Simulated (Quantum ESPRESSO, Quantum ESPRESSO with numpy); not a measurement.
# AlGa3As4 (ordered alloy, x = 0.75, cubic ordering, run in its primitive cell, cell built by hand): band edges, effective masses and transport, part 2 of 2

Aim: where do the bands of AlGa3As4 (ordered alloy, x = 0.75, cubic ordering, run in its primitive cell, cell built by hand) have their extrema, how heavy are electrons and holes, and what Seebeck coefficient follows?

Quantum ESPRESSO 7.5; DFT PBEsol, scalar-relativistic, plane waves, GBRV ultrasoft pseudopotentials.

So far. Step 6 (Bands along a path): On this path the gap is direct, 0.76 eV, with the valence top at Γ and the conduction bottom at Γ. Step 7 (Effective masses): The refined gap is 0.756 eV, within a few meV of the value on the ground-state mesh. The valence top is threefold here, which spin–orbit coupling would split.

The structure was built from a prototype and need not be the compound's stable phase.

## Step 8: Transport from the interpolated bands (continued)

Rigid bands, constant relaxation time; rows that the mesh does not resolve are left out; x, y and z agree. Transport, by row, the first 40 of 43 rows:

| T (K) | doping (cm^-3, + holes) | mu - E_VBM (eV) | S x (uV/K) | sigma/tau x (1/(Ω m s)) | kappa_e/tau x (W/(m K s)) | S² sigma/tau x (W/(m K² s)) | R_H, B along z (cm³/C) | Lorenz number (1e-8 V²/K²) | conductivity mass (m_e) | minority/majority carriers | mean S with tau ~ 1/DOS (uV/K) |
| --- | --- | --- | --- | --- | --- | --- | --- | --- | --- | --- | --- |
| 300 | -1.00e21 | 1.452 | -34.8 | 9.63e19 | 7.14e14 | 1.17e11 | -0.00583 | 2.47 | 0.293 | 1.20e-26 | 6.2 |
| 300 | -3.00e20 | 1.275 | -43.4 | 3.88e19 | 2.81e14 | 7.33e10 | -0.0197 | 2.41 | 0.218 | 3.80e-23 | -11 |
| 300 | -1.00e20 | 1.149 | -56.8 | 1.61e19 | 1.23e14 | 5.19e10 | -0.066 | 2.55 | 0.175 | 1.50e-20 | 4.4 |
| 300 | -3.00e19 | 1.045 | -72.4 | 6.62e18 | 5.11e13 | 3.48e10 | -0.227 | 2.57 | 0.128 | 2.80e-18 | 33.5 |
| 300 | 1.00e17 | 0.1473 | 740.7 | 6.62e15 | 3.62e10 | 3.63e9 | 78.8 | 1.83 | 0.426 | 2.00e-10 | 660.2 |
| 300 | 1.00e18 | 0.0876 | 542.6 | 6.61e16 | 3.62e11 | 1.95e10 | 7.86 | 1.83 | 0.426 | 2.00e-12 | 462.9 |
| 300 | 3.00e18 | 0.0588 | 448.4 | 1.98e17 | 1.08e12 | 3.98e10 | 2.61 | 1.83 | 0.427 | 2.20e-13 | 370.5 |
| 300 | 1.00e19 | 0.0264 | 346.5 | 6.58e17 | 3.60e12 | 7.89e10 | 0.773 | 1.82 | 0.429 | 1.90e-14 | 274.4 |
| 300 | 3.00e19 | -0.0057 | 255.8 | 1.96e18 | 1.08e13 | 1.28e11 | 0.249 | 1.84 | 0.432 | 1.80e-15 | 197.2 |
| 300 | 1.00e20 | -0.0496 | 161.3 | 6.43e18 | 3.74e13 | 1.67e11 | 0.0697 | 1.94 | 0.438 | 1.00e-16 | 124.4 |
| 300 | 3.00e20 | -0.1145 | 91.6 | 1.89e19 | 1.27e14 | 1.59e11 | 0.021 | 2.23 | 0.448 | 2.70e-18 | 58.7 |
| 300 | 1.00e21 | -0.2474 | 44.6 | 6.15e19 | 4.24e14 | 1.23e11 | 0.0057 | 2.3 | 0.458 | 4.80e-21 | 33.7 |
| 600 | -1.00e21 | 1.437 | -68.9 | 9.44e19 | 1.43e15 | 4.48e11 | -0.00592 | 2.51 | 0.298 | 9.10e-14 | 8.1 |
| 600 | -3.00e20 | 1.256 | -87.6 | 3.73e19 | 5.66e14 | 2.86e11 | -0.0203 | 2.53 | 0.227 | 1.00e-11 | -2.3 |
| 600 | -1.00e20 | 1.123 | -112.8 | 1.54e19 | 2.44e14 | 1.96e11 | -0.067 | 2.64 | 0.183 | 3.90e-10 | 20.2 |
| 600 | -3.00e19 | 1.01 | -140.2 | 6.05e18 | 1.04e14 | 1.19e11 | -0.238 | 2.87 | 0.14 | 1.20e-8 | 34.9 |
| 600 | -1.00e19 | 0.9193 | -160.7 | 2.60e18 | 4.89e13 | 6.71e10 | -0.719 | 3.14 | 0.108 | 2.00e-7 | -14.8 |
| 600 | -1.00e18 | 0.7545 | -268.9 | 3.53e17 | 5.98e12 | 2.55e10 | -6.85 | 2.82 | 0.0799 | 4.90e-5 | -173.8 |
| 600 | -1.00e17 | 0.6266 | -451.5 | 3.72e16 | 6.67e11 | 7.58e9 | -67.3 | 2.99 | 0.0762 | 0.0058 | -363.9 |
| 600 | 1.00e17 | 0.3599 | 773.2 | 6.62e15 | 4.53e11 | 3.96e9 | 49.7 | 11.4 | 0.428 | 0.0059 | -464.7 |
| 600 | 1.00e18 | 0.241 | 632 | 6.36e16 | 7.38e11 | 2.54e10 | 6.68 | 1.93 | 0.443 | 5.90e-5 | 523.8 |
| 600 | 3.00e18 | 0.184 | 538 | 1.91e17 | 2.11e12 | 5.52e10 | 2.23 | 1.84 | 0.443 | 6.60e-6 | 476.8 |
| 600 | 1.00e19 | 0.1207 | 434.8 | 6.35e17 | 7.01e12 | 1.20e11 | 0.667 | 1.84 | 0.444 | 5.80e-7 | 379.8 |
| 600 | 3.00e19 | 0.0612 | 341.3 | 1.90e18 | 2.11e13 | 2.22e11 | 0.22 | 1.85 | 0.444 | 6.10e-8 | 288.9 |
| 600 | 1.00e20 | -0.0106 | 241.7 | 6.30e18 | 7.18e13 | 3.68e11 | 0.0643 | 1.9 | 0.447 | 4.60e-9 | 194.3 |
| 600 | 3.00e20 | -0.094 | 158.4 | 1.87e19 | 2.24e14 | 4.69e11 | 0.0203 | 2 | 0.452 | 3.00e-10 | 117.5 |
| 600 | 1.00e21 | -0.2398 | 84 | 6.05e19 | 7.86e14 | 4.28e11 | 0.00553 | 2.17 | 0.466 | 5.40e-12 | 56.7 |
| 900 | -1.00e21 | 1.412 | -100.6 | 9.21e19 | 2.06e15 | 9.31e11 | -0.00598 | 2.49 | 0.306 | 2.60e-9 | 3 |
| 900 | -3.00e20 | 1.222 | -131.8 | 3.52e19 | 8.33e14 | 6.11e11 | -0.0211 | 2.63 | 0.24 | 1.00e-7 | 7.6 |
| 900 | -1.00e20 | 1.081 | -167.4 | 1.43e19 | 3.61e14 | 4.00e11 | -0.0695 | 2.81 | 0.197 | 1.90e-6 | 18.1 |
| 900 | -3.00e19 | 0.952 | -209.9 | 5.29e18 | 1.49e14 | 2.33e11 | -0.252 | 3.12 | 0.16 | 3.30e-5 | -15 |
| 900 | -1.00e19 | 0.8468 | -255 | 2.09e18 | 6.38e13 | 1.36e11 | -0.781 | 3.4 | 0.135 | 3.80e-4 | -81.7 |
| 900 | -3.00e18 | 0.7411 | -322.6 | 7.08e17 | 2.36e13 | 7.37e10 | -2.6 | 3.71 | 0.12 | 0.005 | -168.4 |
| 900 | -1.00e18 | 0.6539 | -387.4 | 2.60e17 | 1.27e13 | 3.90e10 | -7.33 | 5.44 | - | 0.044 | -249.7 |
| 900 | -1.00e17 | 0.5489 | -326.4 | 8.08e16 | 1.79e13 | 8.61e9 | -20.4 | 24.6 | - | 0.64 | -358.9 |
| 900 | 1.00e17 | 0.5142 | -174.1 | 6.22e16 | 2.20e13 | 1.89e9 | -21.2 | 39.3 | - | 0.64 | -393.3 |
| 900 | 1.00e18 | 0.4114 | 472.4 | 7.71e16 | 1.79e13 | 1.72e10 | 0.193 | 25.8 | - | 0.045 | -434.3 |
| 900 | 3.00e18 | 0.3291 | 561.5 | 1.92e17 | 9.86e12 | 6.04e10 | 1.73 | 5.72 | 0.444 | 0.0055 | -148.6 |
| 900 | 1.00e19 | 0.2354 | 485 | 6.22e17 | 1.24e13 | 1.46e11 | 0.608 | 2.2 | 0.453 | 4.90e-4 | 302.9 |
| 900 | 3.00e19 | 0.148 | 393.5 | 1.86e18 | 3.16e13 | 2.88e11 | 0.204 | 1.89 | 0.454 | 5.30e-5 | 326.2 |

Mean of the diagonal. Seebeck coefficient against p-type doping:

```csv
p-type doping (cm^-3),300 K (μV/K),600 K (μV/K),900 K (μV/K)
1.0e17,741,773,-174
1.0e18,543,632,472
3.0e18,448,538,562
1.0e19,346,435,485
3.0e19,256,341,394
1.0e20,161,242,292
3.0e20,91.6,158,204
1.0e21,44.6,84,120
```

The density of states has structure finer than the step of the table below, so its rows give means over 0.1 eV, whole bins alone (the curve runs from -1.5 to 2.24 eV). Peaks (eV: height): -1.08: 6.27, 2.22: 5.19.

The density of states by energy, zero at the valence-band maximum; means over each step:

| energy (eV) | density of states (states/eV/cell) |
| --- | --- |
| -1.4 | 5.36 |
| -1.3 | 5.50 |
| -1.2 | 5.35 |
| -1.1 | 5.83 |
| -1.0 | 4.52 |
| -0.9 | 3.00 |
| -0.8 | 2.49 |
| -0.7 | 2.27 |
| -0.6 | 2.21 |
| -0.5 | 2.03 |
| -0.4 | 1.55 |
| -0.3 | 1.24 |
| -0.2 | 1.05 |
| -0.1 | 0.643 |
| 0.0 | 0.130 |
| 0.1 | 0 |
| 0.2 | 0 |
| 0.3 | 0 |
| 0.4 | 0 |
| 0.5 | 0 |
| 0.6 | 0 |
| 0.7 | 0 |
| 0.8 | 0.00340 |
| 0.9 | 0.00865 |
| 1.0 | 0.0396 |
| 1.1 | 0.117 |
| 1.2 | 0.274 |
| 1.3 | 0.406 |
| 1.4 | 0.875 |
| 1.5 | 1.50 |
| 1.6 | 2.00 |
| 1.7 | 2.34 |
| 1.8 | 2.65 |
| 1.9 | 3.05 |
| 2.0 | 3.64 |
| 2.1 | 4.25 |

The hot, lightly doped rows show conduction by both carriers. Its onset is set by the gap, which a semilocal level does not get right.

Settings: bands on 10×10×10 points, 416 star functions (5 a point), sums on 70×70×70; no shift of the gap.

The thermal density-of-states mass of electrons, 0.057 mₑ, differs from 0.049 mₑ from the curvature and the valley count: the sum on the mesh is rough for so light a band.

## Step 9: Summary of results

```
gap                                                      : 0.756 eV, direct
valence-band maximum                                     : Γ
conduction-band minimum                                  : Γ
electron masses (mₑ)                                     : 0.0486, 0.0486, 0.0486
hole masses along [100], from the top branch down (mₑ)   : 0.382, 0.382, 0.0471
hole masses along [111], from the top branch down (mₑ)   : 0.93, 0.93, 0.0411
Seebeck coefficient at 300 K, p-type 1e19 cm⁻³ (x, y, z) : 346, 346, 346 µV/K
```

**Reading.** AlGa3As4 (ordered alloy, x = 0.75, cubic ordering, run in its primitive cell, cell built by hand) has a direct gap of 0.76 eV at this level, from Γ to Γ, with conductivity masses of 0.049 mₑ (from the curvature) for electrons and 0.43 mₑ (thermal average) for holes. The conduction valley is nearly isotropic. It turns non-parabolic quickly (1.5 per eV), so the mass rises with filling. A second conduction valley lies only 0.226 eV higher and fills at high doping or temperature. The valence top is 3-fold degenerate, so holes have several branches whose masses depend on direction. Spin–orbit coupling, left out here, would split a branch off, which lowers the hole density of states and the p-type Seebeck coefficient. At 1e20 cm⁻³ and 300 K the power factor over τ is larger for holes, by a factor of 3.2; equal relaxation times are assumed, which favours heavy bands. At low doping and high temperature, carriers excited across this gap cut the Seebeck coefficient and raise the Lorenz number. In a two-band k·p picture mₑ/m* = 1 + E_P/E_g, which gives a Kane energy of 15 eV: the mass scales with the gap, so a level that opens the gap makes the electrons heavier. Between 1e17 and 1e18 cm⁻³ the Seebeck coefficient of holes falls by 198 µV/K, the (k/e) ln 10 = 198 µV/K a decade of a non-degenerate gas. Semilocal functionals usually give gaps that are too small, and light masses that are too light along with them. Spin–orbit coupling is left out, which can shift and split bands of the heavier elements. One small ordered cell stands for the alloy; a random alloy has other splittings and another bowing.

Measured cost of this study's runs, whether or not they are used above (Quantum ESPRESSO's pw.x, PBEsol, AlGa3As4, 8 atoms, cutoff 45 Ry), all on 4 MPI ranks of Intel Xeon Platinum 8375C at 2.90GHz (Ice Lake), shared host:

| run | k-mesh | dense mesh | runs | wall time |
| --- | --- | --- | --- | --- |
| SCF | 4×4×4 | – | 2 | 21 to 27 s each |
| cell relaxation | 4×4×4 | – | 1 | 90 s |
| states at fixed density | 10×10×10 | 10×10×10 | 1 | 61 s |
| bands at fixed density | – | – | 2 | 61 s to 3.3 min each |

Each time is that of one step. Some steps read the files of earlier runs, which need not all be listed here.

[Launcher and loader lines and one remark on files are left out of these logs.]

[Logs are printed without paths, hosts, clocks, repeated set-up lines and the standing remarks that a program may print on its own settings, such as how far it seeks lower states.]

[Hosts, paths, dates, database ids (printed as entryN), source tags and the programs' standing remarks are cut or masked in the printed files.]
